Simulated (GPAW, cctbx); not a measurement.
# How far are the atoms of ZnSe with Cl on a Se site from free atoms?

Question: by how much does bonding change the X-ray structure factors of ZnSe with Cl on a Se site, and what does a routine refinement make of it?

The cell is our own: ZnSe with Cl on a Se site, neutral, in a cell of 16 atoms, repeated periodically, so this is a dense ordered array of defects; cell and atoms are relaxed. All numbers below are calculated.

## Step 1: Find the equilibrium geometry

The density hangs on the geometry, so cell and atoms are relaxed first, with the symmetry held. The cutoff is set higher than for the density because stress converges slowly with plane waves.

Settings: GPAW 26.7.0, PBE, 570 eV, 2×2×2 k-points, Fermi–Dirac width 0.1 eV, spin-polarised, BFGS to 0.04 eV/Å.

```console
$ OMP_NUM_THREADS=1 mpirun -n 4 gpaw python run.py > gpaw.log
```

```text
BFGS:    0      -45.712936        0.565830
BFGS:    1      -45.731838        0.520683
BFGS:    2      -45.860652        0.149932
BFGS:    3      -45.868094        0.147673
...
BFGS:   10      -45.891218        0.071205
BFGS:   11      -45.894385        0.042578
BFGS:   12      -45.895742        0.033489
cell  8.1889 8.1889 8.1889  60.00 60.00 60.00
volume 388.295 A^3, largest force 0.019 eV/A, largest stress 0.02 GPa
```

After 12 steps the volume has changed by +2.7 % and the energy by -0.183 eV; the largest stress left is 0.02 GPa. It took 14 min on 4 cores of Arm Neoverse V1 (shared host), peak memory 1.9 GiB.

Shortest distances after relaxation: Se–Zn 2.476 Å, Cl–Zn 2.646 Å, Zn–Zn 3.868 Å, Se–Se 4.069 Å.

Relaxed structure: F-43m (no. 216), a = 11.5808 Å, b = 11.5808 Å, c = 11.5808 Å, α = 90.00°, β = 90.00°, γ = 90.00°.

| atom | mult. | x | y | z |
| --- | --- | --- | --- | --- |
| Se1 | 24 | 1/4 | 3/4 | 0.9984 |
| Se2 | 4 | 1/2 | 0 | 0 |
| Zn1 | 16 | 0.3681 | 0.1319 | 0.6319 |
| Zn2 | 16 | 0.3765 | 0.8765 | 0.8765 |
| Cl1 | 4 | 0 | 0 | 0 |

## Step 2: The all-electron density

X-rays see the whole electron density, so the PAW density is rebuilt with its core regions. Subtracting spherical free atoms from the same code cancels the cores and leaves the deformation density Δρ, the part due to bonding.

Settings: PBE, 450 eV, 3×3×3 k-points, Fermi–Dirac width 0.1 eV, spin-polarised; supercell of 16 atoms.

```console
$ OMP_NUM_THREADS=1 mpirun -n 4 gpaw python run.py > gpaw.log
```

```text
|iter:   1|       0s |  -47.446264 | +1.12 |       |  +0.7722|
|iter:   2|       5s |  -47.273055 | +0.06 | -1.21 |  +0.7362|
|iter:   3|      10s |  -45.880273 | -0.24 | -1.27 |  +0.3363|
...
|iter:  16|      79s |  -45.884565c| -6.25 | -6.13c|  -0.0000|
|iter:  17|      84s |  -45.884565c| -6.69 | -6.20c|  -0.0000|
|iter:  18|      89s |  -45.884565c| -7.51c| -6.47c|  -0.0000|
```

```text
grid (84, 84, 84)  electrons 495.000  moved by bonding 2.998 e
deformation density beyond 0.5 A of the nuclei: max 0.107, min -0.074 e/A^3
```

Deformation density in a plane through the shortest contact of the Cl atom at the origin, in 0.01 e/Å³ (clipped at ±99); x from -1.6 to 4.2 Å, y from 2.4 down to -2.4 Å:

```text
 -6   .   .  -3  -5  -2  -1  -1   0  -1  -1   0   0   0   0   0
 -4  -4   0  -5  -5  -2  -1  -1   0  -1  -1   0   0   0  -1  -1
 -2  -5  -6  -4  -1   0   0   0  -1  -1  -1  -1  -1   0  -1  -1
 -1  -1   1   3   3   2   1   0  -1  -2  -2  -2  -1  -1  -1  -1
  0   1   3   7   6   3   2   1  -1  -4  -5  -5  -4  -2  -1  -1
  0   1   2   2   .   0   4   3  -1  -6  -1   .  -4  -4  -2  -1
  0   0   0   .   .   .   7   5  -1  -6   .   .   .  -4  -3  -1
  0   0   1   0   .  -1   4   3  -1  -6  -3   .  -4  -4  -2  -1
  0   0   1   2   1   0   1   1  -1  -3  -5  -4  -1   1   0   0
  0   0   0   1   1   0   0   0  -1   0   2   7   9   6   3   1
  0   0   0   0   0   0   0   0   0   0   3   7   8   4   2   3
  0   0   0   0   0   0   0   0   0   0   0   0  -2   .   0   8
  0   0   0   0   0   0   0   0   0  -1  -2  -3   .   .  -1   9
```

Atoms in or within 0.15 Å of the plane: Se (3.3, -2.4), Zn (2.6, 0.0), Cl (0.0, 0.0) Å. Dots mark points within about 0.45 Å of a nucleus; large values next to them are atomic features.

Along the shortest contact from the Cl atom at the map's origin, Cl–Zn at 2.65 Å, Δρ is +0.03 e/Å³ at the midpoint and highest, +0.07, 0.85 Å from Cl (points within 0.5 Å of a nucleus left out): little piles up between the atoms. At the midpoints of other shortest contacts it is +0.09 (Se–Zn, 2.48 Å) e/Å³. Point values carry grid noise of about 0.01 e/Å³. The moments given at the start die out. The run needed 18 iterations, 1.9 min.

Voronoi charges that stand out: Cl16 -0.192, Zn8 +0.237, Zn9 +0.237, Zn10 +0.237, Zn12 +0.237, Zn11 +0.217 e; medians by element: Se -0.232, Zn +0.227, Cl -0.192 e.

## Step 3: From the density to structure factors

The Fourier components of Δρ, added to those of the free atoms, give the static X-ray structure factors; the Mott–Bethe relation turns them into the Fourier components V of the potential that fast electrons feel.

```text
static structure factors of the conventional cell: F in electrons, V (Mott-Bethe) in volts
   h  k  l      d  |F| table  |F| free   |F| DFT   change   |V| free  |V| DFT  change %
   1  1  1  6.6862    93.407    93.406    93.665    0.260     0.409    0.376     -7.9
   0  2  0  5.7904    96.341    96.340    96.531    0.191     0.413    0.394     -4.6
   0  2  2  4.0944    60.218    60.220    60.577    0.357     0.192    0.174     -9.2
   1  3  1  3.4917    69.097    69.122    69.247    0.124     0.227    0.223     -1.9
   2  2  2  3.3431  1204.305  1204.454  1206.410    1.957     6.345    6.273     -1.1
   0  4  0  2.8952    36.580    38.330    43.345    5.015     0.719    0.595    -17.3
   1  3  3  2.6568    37.319    37.322    37.486    0.165     0.119    0.113     -5.0
   0  4  2  2.5895    34.014    34.104    33.888   -0.216     0.038    0.042     11.4
   2  4  2  2.3639    80.499    80.360    80.400    0.040     0.269    0.267     -0.8
   3  3  3  2.2287   146.769   146.342   146.391    0.049     0.531    0.529     -0.3
   1  5  1  2.2287    63.215    63.032    62.999   -0.032     0.276    0.275     -0.3
   0  4  4  2.0472  1463.528  1459.605  1457.267   -2.338     6.245    6.273      0.5
   1  5  3  1.9575    84.067    83.783    83.529   -0.254     0.230    0.233      1.2
   2  4  4  1.9301    80.602    80.326    80.112   -0.214     0.217    0.219      1.2
```

The largest X-ray change is +5.01 e on 040, 13.1 % of |F|. For electrons V goes as (Z − F)/g², and among components above 0.1 V the largest relative change is this: |V| of 040 moves by -17.3 % (0.72 to 0.59 V) against +13.1 % in |F|. The last three rows still change by up to 2.34 e; the table stops while the angles are still low. The tabulated Hartree–Fock atoms differ from the free DFT atoms by up to 3.92 e, so the choice of reference atom matters too.

The weak rows with an odd index exist only through the defect array; among them the largest relative change is on 133, which goes from 37.32 to 37.49 e (+0.4 %).

## Step 4: What a spherical-atom refinement makes of it

Routine crystallography fits spherical atoms. To see the bias, intensities are simulated from tabulated atoms plus the DFT change ΔF, so that bonding alone can misfit (13106 reflections of the full sphere, merged to the counts below, to 0.5 Å, 1.5 % proportional noise plus counting noise, assumed isotropic U as listed, Δρ smeared by the mean U) and refined with cctbx over different ranges.

| range | data | R1 | GooF | U Se1 (true 0.0032) | U Se2 (true 0.0032) | U Zn1 (true 0.0034) | U Zn2 (true 0.0034) | largest shift (Å) | Δρ max, min (e/Å³) |
| --- | --- | --- | --- | --- | --- | --- | --- | --- | --- |
| all data | 708 | 0.0060 | 0.96 | 0.0032 | 0.0032 | 0.0034 | 0.0034 | 0.0000 | 0.23, -0.19 |
| low resolution, d > 0.84 | 173 | 0.0051 | 1.03 | 0.0032 | 0.0031 | 0.0033 | 0.0034 | 0.0002 | 0.11, -0.10 |
| high order, d < 0.75 | 475 | 0.0070 | 0.95 | 0.0032 | 0.0032 | 0.0034 | 0.0034 | 0.0000 | 0.14, -0.19 |
| occupancies free, d > 0.7 | 280 | 0.0052 | 1.00 | 0.0032 | 0.0030 | 0.0034 | 0.0035 | 0.0002 | 0.13, -0.15 |

With all data GooF is 0.96, so at this noise the bonding hardly shows; the top residual peak lies 0.58 Å from Zn and 2.37 Å from Se. No U is off by more than 3 s.u. at low resolution. With Se1 held at 1 and the scale free, the other occupancies refine to Se2 0.999(0.002), Zn1 1.002(0.001), Zn2 1.003(0.001) and Cl1 1.000(0.004), within three s.u. of full.

## Step 5: Answer

Bonding moves 3.00 e in the primitive cell of ZnSe with Cl on a Se site and changes the structure factors of the conventional cell in the table above by at most 5.01 e (040, 13.1 %). The bond at the defect, Cl–Zn, has Δρ = +0.03 e/Å³ at its midpoint. With all data GooF is 0.96, so at this noise the bonding hardly shows. Limits: static density, frozen cores, no spin–orbit coupling; a small neutral cell, so defects interact.

[Outputs are excerpts: Python notices, other lines and further rows are left out; steps that failed or that the build refused (PBEsol, TPSS) are not shown.]

[Logs are printed without paths, hosts, clocks, repeated set-up lines and the standing remarks that a program may print on its own settings, such as how far it seeks lower states.]
